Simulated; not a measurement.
```xyz
12
Lattice="-2.245 3.888 -6.962 -2.245 3.888 6.962 8.979 0.000 0.000" Properties=species:S:1:pos:R:3 pbc="T T T" subject="Ca3PbI8 (Pb on 25 % of the Ca sites, one arrangement): unfolded bands" method="DFT, PBE, plane-wave PAW, default files, scalar-relativistic" program="unnamed code" settings_of_one_run="cutoff 420 eV, 4×4×4 k-mesh, Fermi-Dirac occupations, smearing width 0.02 eV, photon energies (21.2, 100, 1486.7, 8047.8) eV, gaussian fwhm 0.15 eV, lorentzian fwhm at zero 0.05 eV, lorentzian slope 0.08 eV per eV, sample temperature 300 K, light unpolarised, analyser angle 45 deg from the beam (unpolarised) or the polarisation (linear), emission gaussian fwhm 0.3 eV, DOS method Gaussian, spectral half width 0.1 eV, supercell matrix ([0, 1, -1], [0, 1, 1], [2, 0, 0]), paw" cost="2 runs, 2.3 min in all on 4 threads of Arm Neoverse V1, shared host (the runs of this entry)" notes="The structure was built from a prototype and need not be the compound’s stable phase. The program’s warnings: gradients without spin orbit. Spin–orbit coupling is left out, which matters for the heavy atoms here. Semilocal Kohn–Sham gaps are too small." least_gap_of_the_main_run_on_its_meshes_and_path="3.15 eV" valence_top_among_the_solved_points="0.00 eV, weight 0.26 at (0.75, 0.50, 0.50) of the small cell's zone" conduction_bottom_among_the_solved_points="3.15 eV, weight 0.39 at (0.00, 0.00, 0.50) of the small cell's zone" weight_of_the_stored_levels_near_the_edges_6_ev_each_way_at_most_held_by_levels_of_under_half_a_state="51 %, in 29.6 levels a point" strongest_listed_peak_within_13_ev_of_the_zero_at_1486p7_ev="1.0 eV binding, mostly I 5p" strongest_listed_peak_within_13_ev_of_the_zero_at_21p2_ev="1.0 eV binding, mostly I 5p"
I     0.000    5.184   -1.763
I     2.313    1.336   -1.806
I     4.489    5.106   -1.810
I     6.666    1.335   -1.810
I     0.000    2.670    1.810
I    -2.177    6.441    1.810
I     4.489    2.592    1.763
I     2.176    6.440    1.806
Pb    0.000    0.000    0.000
Ca   -2.245    3.888    0.000
Ca    4.489    0.000    0.000
Ca    2.245    3.888    0.000
```

[Logs are printed without paths, hosts, clocks, repeated set-up lines and the standing remarks that a program may print on its own settings, such as how far it seeks lower states.]

[Hosts, paths, dates, database ids (printed as entryN), source tags and the programs' standing remarks are cut or masked in the printed files.]

[Maps of the electrostatic potential energy from the program leave out the sawtooth potential of an applied field or a dipole correction, so their vacuum need not be flat; work functions include it.]
